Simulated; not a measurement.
# SnSe2/SnSe2 (1T bilayer): band gap by G0W0 on PBE

Wanted: the gap of SnSe2/SnSe2 (1T bilayer) with a many-body correction, and the time that it takes.

Main program and level: unnamed code; PBE, then G0W0 on it, plane waves, PAW.

### 1. Set-up

The cell holds 6 atoms: 2 Sn and 4 Se. Cell: a = 3.870 Å, b = 3.870 Å, c = 46.000 Å, α = 90.0°, β = 90.0°, γ = 120.0°. Regions: layer 1 (SnSe2), 3 atoms (1 Sn and 2 Se); layer 2 (SnSe2), 3 atoms (1 Sn and 2 Se). Vacuum lies along c.

The start is a generated structure, not a measured one. At the settings of the band run the largest force is still 0.09 eV/Å. The Coulomb interaction is cut off across the vacuum.

### 2. Relaxation

The structure is relaxed first.

This step: DFT, PBE-D3(BJ), plane waves, PAW; PAW set soft_1.

input.yaml reads:

```yaml
crystal:
  lattice:
    - [3.87, 0.0, 0.0]
    - [-1.935, 3.3515183126, 0.0]
    - [0.0, 0.0, 46.0]
  atoms:
    - { symbol: Sn, position: [0.0, 0.0, 0.4319565218] }
    - { symbol: Se, position: [0.3333333333, 0.6666666667, 0.4663043478] }
    - { symbol: Se, position: [0.6666666667, 0.3333333333, 0.3976086956] }
    - { symbol: Sn, position: [0.0, 0.0, 0.5680434782] }
    - { symbol: Se, position: [0.6666666667, 0.3333333333, 0.6023913044] }
    - { symbol: Se, position: [0.3333333333, 0.6666666667, 0.5336956522] }
  periodic: [true, true, false]
kpoints:
  mp_grid: { grid: [6, 6, 1] }
hamiltonian:
  xc: pbe
  dispersion: d3bj
  pseudopotentials: { kind: paw, paw: { folder: soft_1 } }
scf:
  occupations: { method: fermi_dirac, width: 0.02 }
relax:
  f_tol: 0.01
  max_steps: 100
  cell: {}
```

Run with:

```console
$ dft run input.yaml --threads 4 --pin off --max-ram 17510MiB --backend cpu --events-out ev --progress --plain --runs-dir out
```

Numbers of over 12 decimals in the logs are rounded to 6 here.

The program printed:

```text
Engine: dft, x86_64-unknown-linux-gnu
Pseudopotentials: kind: paw
Pseudopotential: Sn, paw, valence charge 14, recommended cutoff 420 eV (normal), soft_1/Sn.paw
Pseudopotential: Se, paw, valence charge 16, recommended cutoff 420 eV (normal), soft_1/Se.paw
Functional definition: PBE
  parameter kappa = 0.804
  parameter beta = 0.066725
  exchange = pbe_x(kappa = kappa, mu = beta*pi^2/3)
  correlation = pbe_c(beta = beta)
Crystal: 6 atoms, lattice volume = 596.637 Å³
Basis set: ecut = 420 eV, 11769 PW (Γ), exchange–correlation on 54×54×640 points (8 copies of the dense FFT grid, shifted against one another)
Bands: 56, of which v1, the nominal top of the filled ones, is band 46 counted from 1 (45 counted from 0)
Symmetry: 12 space group operations
Space group: P-6m2 (ITA 187), of the structure as read, at distance tolerance 8.4e-5 Å
k-points: 7 of 36 (time reversal used)
Non-local potential: Sn, projectors of the file, l = 0: 2, l = 1: 2, l = 2: 2, l = 3: 1
Non-local potential: Se, projectors of the file, l = 0: 2, l = 1: 2, l = 2: 3, l = 3: 1
PAW form: soft (Blöchl's): semilocal exchange-correlation on the pseudo side does not see the compensation charge
PAW one-centre angular grid: Sn, 590 points (default); XC on 64 Gauss nodes
PAW one-centre angular grid: Se, 590 points (default); XC on 64 Gauss nodes
Initial density: superposition of atomic densities (neutral atoms: chi_scale 0, normalization atom)
Initial wavefunctions: pseudopotential atomic-orbital guess
Functional: x = pbe(κ = 0.804, μ = 0.219515), c = pbe(β = 0.066725)
iter 1 solved again at ethr=2.30e-3 eV; its pass at ethr=3.10e-3 eV (dr2=2.12e0 eV) is discarded
SCF iter   1: F=—  HF=-33929.001377 eV  |F-HF|=—  |Δ(HF+E_count)|=         —  Δρ=1.53e-2  dr2=2.12e0  ethr=2.30e-3  ⟨swp⟩=1.6  Hψ=2575  notcnv=0
preconditioner: auto → Resta (q_TF=auto, 1.998 Å⁻¹)  ε∞=1.5  [insulator: Δε(μ)=0.699 eV  Ē_g=15.573 eV  σ=0.020 eV  W_gap=1.00  n_scr=94 (ndim 8)  ℏωp=11.0 eV  f_vac=0.717  D(μ)=0.00/eV (n_scr^D=0)  ε∞_Penn≈1.5  vacuum switching on, ρ_ref=1.8e-2 e/Å³]
SCF iter   2: F=—  HF=-33928.469345 eV  |F-HF|=—  |Δ(HF+E_count)|=   5.32e-1  Δρ=6.66e-3  dr2=3.37e-1  ethr=2.30e-3  ⟨swp⟩=4.9  Hψ=793  notcnv=0
SCF iter   3: F=—  HF=-33928.461818 eV  |F-HF|=—  |Δ(HF+E_count)|=   7.53e-3  Δρ=3.90e-3  dr2=3.68e-1  ethr=3.66e-4  ⟨swp⟩=3.9  Hψ=732  notcnv=0  defer=21
SCF iter   4: F=—  HF=-33928.466169 eV  |F-HF|=—  |Δ(HF+E_count)|=   4.35e-3  Δρ=2.96e-3  dr2=3.90e-1  ethr=3.66e-4  ⟨swp⟩=4.1  Hψ=553  notcnv=0  defer=21
SCF iter   5: F=—  HF=-33928.432649 eV  |F-HF|=—  |Δ(HF+E_count)|=   3.35e-2  Δρ=1.35e-3  dr2=5.52e-2  ethr=3.66e-4  ⟨swp⟩=2.9  Hψ=567  notcnv=0  defer=17
SCF iter   6: F=—  HF=-33928.427884 eV  |F-HF|=—  |Δ(HF+E_count)|=   4.77e-3  Δρ=3.53e-4  dr2=2.70e-3  ethr=6.01e-5  ⟨swp⟩=3.4  Hψ=575  notcnv=0  defer=17
SCF iter   7: F=—  HF=-33928.427784 eV  |F-HF|=—  |Δ(HF+E_count)|=   9.98e-5  Δρ=7.25e-5  dr2=7.36e-5  ethr=2.94e-6  ⟨swp⟩=2.3  Hψ=560  notcnv=0  defer=17
SCF iter   8: F=—  HF=-33928.427821 eV  |F-HF|=—  |Δ(HF+E_count)|=   3.68e-5  Δρ=1.41e-5  dr2=1.00e-6  ethr=8.00e-8  ⟨swp⟩=3.1  Hψ=669  notcnv=0  defer=17
SCF iter   9: F=-33928.427822 eV  HF=-33928.427822 eV  |F-HF|=1.73e-8  |Δ(HF+E_count)|=   1.04e-6  Δρ=3.60e-6  dr2=8.31e-8  ethr=1.09e-10  ⟨swp⟩=5.3  Hψ=2069  notcnv=0
SCF 1 converged in 9 iterations: F = -33928.427822 eV  dr2 = 8.31e-8
  greatest PAW one-centre occupation: 1.000 electrons in one spin orbital (limit 2), on the Se atom at site 4 (counted from 0), in its partial waves of l = 2
relax step   1: F+E_penalty+E_count = -33928.42782159 eV  Δ(F+E_penalty+E_count) = +0.000e0 eV  max|allowed force component| = 4.481e-1 eV/Å  Δτ_max = 0.0000 Å  P = -1.579 N/m  Ω = 596.637 Å³  fix = [c, alpha, beta]  reactions: c -0.000 N/m  (9 SCF iters, dr2 threshold 1.00e-7 eV, accepted)
[...]
relax step   2: F+E_penalty+E_count = -33928.56560900 eV  Δ(F+E_penalty+E_count) = -1.378e-1 eV  max|allowed force component| = 1.890e-1 eV/Å  Δτ_max = 0.1971 Å  P = -0.126 N/m  Ω = 588.818 Å³  energy of the carried Pulay correction = +1.340e-4 eV  fix = [c, alpha, beta]  reactions: c -0.000 N/m  (7 SCF iters, dr2 threshold 6.00e-7 eV, accepted)
[...]
relax step   3: F+E_penalty+E_count = -33928.58829942 eV  Δ(F+E_penalty+E_count) = -2.269e-2 eV  max|allowed force component| = 1.773e-1 eV/Å  Δτ_max = 0.1474 Å  P = -0.343 N/m  Ω = 581.317 Å³  energy of the carried Pulay correction = +2.643e-4 eV  fix = [c, alpha, beta]  reactions: c -0.000 N/m  (7 SCF iters, dr2 threshold 6.00e-7 eV, accepted)
[...]
relax step   4: F+E_penalty+E_count = -33928.59453033 eV  Δ(F+E_penalty+E_count) = -6.231e-3 eV  max|allowed force component| = 7.093e-2 eV/Å  Δτ_max = 0.0176 Å  P = -0.071 N/m  Ω = 582.093 Å³  energy of the carried Pulay correction = +2.507e-4 eV  fix = [c, alpha, beta]  reactions: c -0.000 N/m  (6 SCF iters, dr2 threshold 6.00e-7 eV, accepted)
[...]
relax step   5: F+E_penalty+E_count = -33928.59699685 eV  Δ(F+E_penalty+E_count) = -2.467e-3 eV  max|allowed force component| = 3.270e-3 eV/Å  Δτ_max = 0.0451 Å  P = -0.035 N/m  Ω = 582.657 Å³  energy of the carried Pulay correction = +2.409e-4 eV  fix = [c, alpha, beta]  reactions: c -0.000 N/m  (6 SCF iters, dr2 threshold 3.14e-7 eV, accepted)
[...]
relax step   6: F+E_penalty+E_count = -33928.59705332 eV  Δ(F+E_penalty+E_count) = -5.647e-5 eV  max|allowed force component| = 5.012e-3 eV/Å  Δτ_max = 0.0067 Å  P = -0.006 N/m  Ω = 582.418 Å³  energy of the carried Pulay correction = +2.451e-4 eV  fix = [c, alpha, beta]  reactions: c -0.000 N/m  (9 SCF iters, accepted)
[...]
relax step   7: F+E_penalty+E_count = -33928.59681332 eV  Δ(F+E_penalty+E_count) = +2.400e-4 eV  max|allowed force component| = 5.011e-3 eV/Å  Δτ_max = 0.0000 Å  P = -0.006 N/m  Ω = 582.418 Å³  fix = [c, alpha, beta]  reactions: c -0.000 N/m  stress off target by 5.81e-3 N/m on what of the cell is left free  SCF on the basis re-selected at this cell (its energy is not comparable with the rows above)  (7 SCF iters)
basis re-selected at this cell: Δ(F+E_penalty+E_count) = +2.400e-4 eV, ΔP = +0.000 N/m vs the last step (what re-selecting the basis moved, of the pressure what is left beyond the Pulay correction that the steps carried, after the strain that the cell walked since its last selection, with what the two solves' SCF thresholds leave and, on support functions, any second-order correction that the steps lacked; it is no m [...]
SCF converged after 7 iterations
Free energy (F): -33928.596813 eV
Harris-Foulkes:  -33928.596813 eV  (|F-HF|=8.00e-11)
Internal energy: -33928.596813 eV  (E = F + TS)
E sigma→0 (E₀):  -33928.596813 eV
Entropy (-TS):   -0.000000 eV (-0.000 meV/atom)
Fermi energy:    -5.627615 eV
--- Per-component energies (eV) ---
  E_band       = -2998.163002
  E_kinetic    = 778.887246
  E_local      = -449382.822956  (includes V_loc(G=0)·N_el)
  E_nonlocal   = -1127.317821
  E_hartree    = 224329.590293
  E_xc         = -590.334219
  E_vxc        = -519.863004  (∫ρ·V_xc dr)
  E_paw        = -17263.549623  (= ΣΔE_a)
  E_vpaw       = -1406.225293  (= ΣTr[D̂ρ^β])
  E_aug_tail   = -0.000940  (compensation charges beyond the density's cutoff)
  E_ewald      = 209328.649424
  E_disp       = -1.698218  (pairwise vdW)
  E_smearing   = -0.000000  (= −TS)
  E_closure    = -0.000000  (closes the sum)
  Σ components = -33928.596813   (vs F -33928.596813, Δ=0.00e0)
--- Forces (eV/Å), atoms counted from 1 ---
  atom   1  Sn     0.00000000     0.00000000     0.00501059
  atom   2  Se     0.00000000     0.00000000    -0.00284424
  atom   3  Se    -0.00000000    -0.00000000    -0.00374400
  atom   4  Sn    -0.00000000     0.00000000    -0.00501059
  atom   5  Se    -0.00000000    -0.00000000     0.00374400
  atom   6  Se     0.00000000     0.00000000     0.00284424
  max |Σ_I F_I| component: 2.31e-18 eV/Å
--- 2D stress c σ (N/m, compression-positive) ---
       -0.005810      -0.000000       0.000000
       -0.000000      -0.005810       0.000000
        0.000000       0.000000      -0.000000
  P = ½ c Tr σ = -0.0058 N/m
--- Relaxed structure (6 steps of the walk, 6 accepted, 1 SCFs on fresh bases) ---
  F+E_penalty+E_count = -33928.59681332 eV   max|allowed force component| = 5.011e-3 eV/Å   (the final SCF, on the basis selected at the relaxed cell)
  cell:  # Å, volume = 582.4175 Å³
    - [3.823605, -2.5754552976462066e-18, 0]
    - [-1.911802, 3.311339, 0]
    - [0, 0, 46.0]
  atoms:
    - { symbol: Sn, position: [1.6064381665633016e-18, 0, 0.424653] }
    - { symbol: Se, position: [0.333333, 0.666667, 0.459432] }
    - { symbol: Se, position: [0.666667, 0.333333, 0.389875] }
    - { symbol: Sn, position: [-1.6064381665633016e-18, 0, 0.575347] }
    - { symbol: Se, position: [0.666667, 0.333333, 0.610125] }
    - { symbol: Se, position: [0.333333, 0.666667, 0.540568] }
```

It took 25 s on 4 threads of AMD EPYC 9R14 (Zen 4), shared host; peak memory 1.2 GiB; 74 s of CPU time.

Step by step:

```csv
step,energy less that of the first step (eV),largest force component (eV/Å),volume (Å³)
1,0.0000,0.4481,596.64
2,-0.1378,0.1890,588.82
3,-0.1605,0.1773,581.32
4,-0.1667,0.0709,582.09
5,-0.1692,0.0033,582.66
6,-0.1692,0.0050,582.42
7*,-0.1690,0.0050,582.42
```

Relaxation steps marked * repeat the geometry before them on a plane-wave basis chosen anew for their cell, so energy and pressure can jump there.

Forces are held to the 12 operations that the run works with; a distortion that breaks them can't arise in this run.

```csv
cell as run,before,after,change
a (Å),3.870,3.824,-1.2 %
b (Å),3.870,3.824,-1.2 %
```

The atoms that moved most (Å, along periodic axes as changes of fractional coordinates times the final cell, across vacuum about the mean position):

```csv
atom,dx,dy,dz,length
Se5,0.000,0.000,0.356,0.356
Se3,0.000,0.000,-0.356,0.356
Sn1,0.000,0.000,-0.336,0.336
Sn4,0.000,0.000,0.336,0.336
Se6,0.000,0.000,0.316,0.316
Se2,0.000,0.000,-0.316,0.316
```

The relaxed structure:

```xyz
6
Lattice="3.8236 0.0000 0.0000 -1.9118 3.3113 0.0000 0.0000 0.0000 46.0000" Properties=species:S:1:pos:R:3
Sn    0.0000    0.0000   19.5340
Se    0.0000    2.2076   21.1339
Se    1.9118    1.1038   17.9342
Sn    0.0000    0.0000   26.4660
Se    1.9118    1.1038   28.0658
Se    0.0000    2.2076   24.8661
```

### 3. Bands along the symmetry lines

Levels along a band path and on the mesh show where this functional puts the band edges.

This step: DFT, PBE, plane waves, PAW; PAW set soft_1.

The cell differs from the one that the last finished run ended in (c 46.000 → 43.500 Å).

input.yaml reads:

```yaml
crystal:
  lattice:
    - [3.8236047219, 0.0, 0.0]
    - [-1.9118023609, 3.3113388232, 0.0]
    - [0.0, 0.0, 43.5]
  atoms:
    - { symbol: Sn, position: [0.0, 0.0, 0.4203222531] }
    - { symbol: Se, position: [0.3333333333, 0.6666666667, 0.4571002177] }
    - { symbol: Se, position: [0.6666666667, 0.3333333333, 0.3835456328] }
    - { symbol: Sn, position: [0.0, 0.0, 0.5796777469] }
    - { symbol: Se, position: [0.6666666667, 0.3333333333, 0.6164543672] }
    - { symbol: Se, position: [0.3333333333, 0.6666666667, 0.5428997823] }
  periodic: [true, true, false]
kpoints:
  mp_grid: { grid: [6, 6, 1] }
  band_path:
    path:
      - [0, 0, 0]
      - [0.5, 0, 0]
      - [0.3333333333333, 0.3333333333333, 0]
      - [0, 0, 0]
    npoints: 10
hamiltonian:
  xc: pbe
  pseudopotentials: { kind: paw, paw: { folder: soft_1 } }
scf:
  occupations: { method: fermi_dirac, width: 0.02 }
  n_extra_bands: 6
output:
  eigenvalues: true
  forces: true
  stress: true
  write_density: true
  write_potential: true
  elf: true
  volumetric_format: npy
```

The program printed:

```text
[...]
Crystal: 6 atoms, lattice volume = 550.764 Å³
Basis set: ecut = 420 eV, 10753 PW (Γ), exchange–correlation on 54×54×600 points (8 copies of the dense FFT grid, shifted against one another)
Bands: 52, of which v1, the nominal top of the filled ones, is band 46 counted from 1 (45 counted from 0)
Symmetry: 12 space group operations
[...]
k-points: 7 of 36 (time reversal used)
[...]
SCF iter  11: F=-33926.898596 eV  HF=-33926.898596 eV  |F-HF|=3.90e-8  |Δ(HF+E_count)|=   8.47e-8  Δρ=2.22e-6  dr2=3.70e-8  ethr=1.09e-10  ⟨swp⟩=22.3  Hψ=3444  notcnv=0
SCF 1 converged in 11 iterations: F = -33926.898596 eV  dr2 = 3.70e-8
[...]
NSCF: frozen V_eff on 31 k-points
SCF converged after 11 iterations
Free energy (F): -33926.898596 eV
[...]
Internal energy: -33926.898596 eV  (E = F + TS)
E sigma→0 (E₀):  -33926.898596 eV
Entropy (-TS):   -0.000000 eV (-0.000 meV/atom)
Fermi energy:    -5.627624 eV
[...]
--- Forces (eV/Å), atoms counted from 1 ---
  atom   1  Sn    -0.00000000    -0.00000000    -0.02967212
  atom   2  Se    -0.00000000    -0.00000000     0.00235139
  atom   3  Se     0.00000000     0.00000000    -0.09281157
  atom   4  Sn    -0.00000000    -0.00000000     0.02967212
  atom   5  Se     0.00000000     0.00000000     0.09281157
  atom   6  Se    -0.00000000    -0.00000000    -0.00235139
  max |Σ_I F_I| component: 8.67e-18 eV/Å
--- 2D stress c σ (N/m, compression-positive) ---
        2.260369       0.000000       0.000000
        0.000000       2.260369       0.000000
        0.000000       0.000000       0.000000
  P = ½ c Tr σ = 2.2604 N/m
--- Band table (eV; the first three rows and the last of 7) ---
  k-point 0: bands = [... 42 lower, -6.0595, -6.0595, -6.0166, -6.0166, -4.5642, -4.0446, -2.8748, -2.8005, ... 2 higher]
  k-point 1: bands = [... 42 lower, -7.0692, -6.6222, -6.0065, -5.9537, -3.8202, -3.6045, -2.1968, -1.9181, ... 2 higher]
  k-point 2: bands = [... 42 lower, -6.9902, -6.4659, -6.2243, -6.1624, -4.7688, -4.5901, -1.9461, -1.5927, ... 2 higher]
  k-point 6: bands = [... 42 lower, -7.1625, -6.9102, -6.8036, -6.5578, -4.3085, -4.0708, -1.0411, -1.0198, ... 2 higher]
```

Wall time 9.6 s (4 threads); peak memory 1.5 GiB; 37 s of CPU time.

This step gave:

```yaml
filled_bands: 46
gap: 0.6261 eV
valence_top_at: k = (0.100, 0.000, 0.000)
conduction_bottom_at: M
least_direct_gap: 0.9677 eV
cell_height: 43.5 Å
thickness_between_outer_atoms: 10.13 Å
ionisation_potential_top_face: 5.943 eV
electron_affinity_top_face: 5.317 eV
```

Over mesh and path the gap is 0.626 eV, from k = (0.100, 0.000, 0.000) to k = (0.500, 0.000, 0.000). The least direct gap found is 0.968 eV, at k = (0.500, 0.000, 0.000).

The electronic bands at the labelled points (eV, zero at the top of the highest nominally filled band):

```csv
point,band 43,band 44,band 45,band 46,band 47,band 48,band 49,band 50
Γ,-0.12,-0.12,-0.07,-0.07,1.38,1.90,3.07,3.14
halfway,-1.17,-0.59,-0.16,-0.10,1.74,1.89,3.92,4.31
M,-1.01,-0.56,-0.41,-0.34,0.63,0.86,3.92,4.21
halfway,-1.09,-0.90,-0.85,-0.52,1.38,1.62,4.80,5.00
K,-1.22,-0.97,-0.86,-0.61,1.63,1.87,4.90,4.92
halfway,-1.04,-0.90,-0.71,-0.31,2.07,2.24,4.55,4.77
Γ,-0.12,-0.12,-0.07,-0.07,1.38,1.90,3.07,3.14
```

Electrostatic potential energy in the ca plane at fractional y = 0.000, with atoms of Sn within 0.2 Å of it. With pseudopotentials it is smooth inside the atoms' cores, unlike the true potential.

Ten even steps from '0' (-31 eV) to '9' (0 eV), each cell a mean:
```
99999999999999999999861287037999999999987118
99999999999999999999874000168999999999987400
99999999999999999999887544678899999999988764
99999999999999999998888888888889999999888888
99999999999999999987778888887788999998777888
99999999999999999988778888887789999998877888
99999999999999999998888767788889999999888876
99999999999999999999886201378999999999988630
99999999999999999999872032048999999999987303
99999999999999999999860499127899999999986139
```
Columns run along c (16.0 Å, from fractional 0.22 to 0.59 of the cell; values clipped at the 3rd and 97th percentile), rows up along a (3.8 Å). Atoms in or near the plane, at fractional coordinates: Sn at (0.42, 0.00), Sn at (0.58, 0.00).

Valence density in the ca plane at fractional y = 0.000, with atoms of Sn within 0.2 Å of it. It is the smooth field of the valence electrons, not physical close to the nuclei.

Values in units of 1e0 e/Å³, 6 rows by 16 columns, each cell a mean:
```
0.0 0.0 0.0 0.0 0.0 0.0 0.0 0.1 3.2 3.6 0.1 0.0 0.0 0.0 0.1 3.6
0.0 0.0 0.0 0.0 0.0 0.0 0.1 0.2 0.4 0.4 0.2 0.1 0.0 0.1 0.2 0.4
0.0 0.0 0.0 0.0 0.0 0.0 0.1 0.3 0.2 0.2 0.3 0.1 0.0 0.1 0.3 0.2
0.0 0.0 0.0 0.0 0.0 0.0 0.1 0.3 0.2 0.2 0.3 0.1 0.0 0.1 0.3 0.2
0.0 0.0 0.0 0.0 0.0 0.0 0.0 0.2 0.8 0.8 0.2 0.0 0.0 0.0 0.2 0.8
0.0 0.0 0.0 0.0 0.0 0.0 0.0 0.1 4.5 5.0 0.1 0.0 0.0 0.0 0.1 5.0
```
Columns run along c (16.0 Å, from fractional 0.22 to 0.59 of the cell), rows up along a (3.8 Å). Atoms in or near the plane, at fractional coordinates: Sn at (0.42, 0.00), Sn at (0.58, 0.00).

[end of part 1 of 2]

[Paths, hosts, dates, memory and timing lines, banners, echoed tables and standing remarks are left out of the program output.]

[Logs are printed without paths, hosts, clocks, repeated set-up lines and the standing remarks that a program may print on its own settings, such as how far it seeks lower states.]

[Runs of the session that timed out or met a known fault of the program may be left out.]

[Cells called generated may have been cut or substituted from an entry of the Crystallography Open Database or the Materials Project.]

[Hosts, paths, dates, database ids (printed as entryN), source tags and the programs' standing remarks are cut or masked in the printed files.]
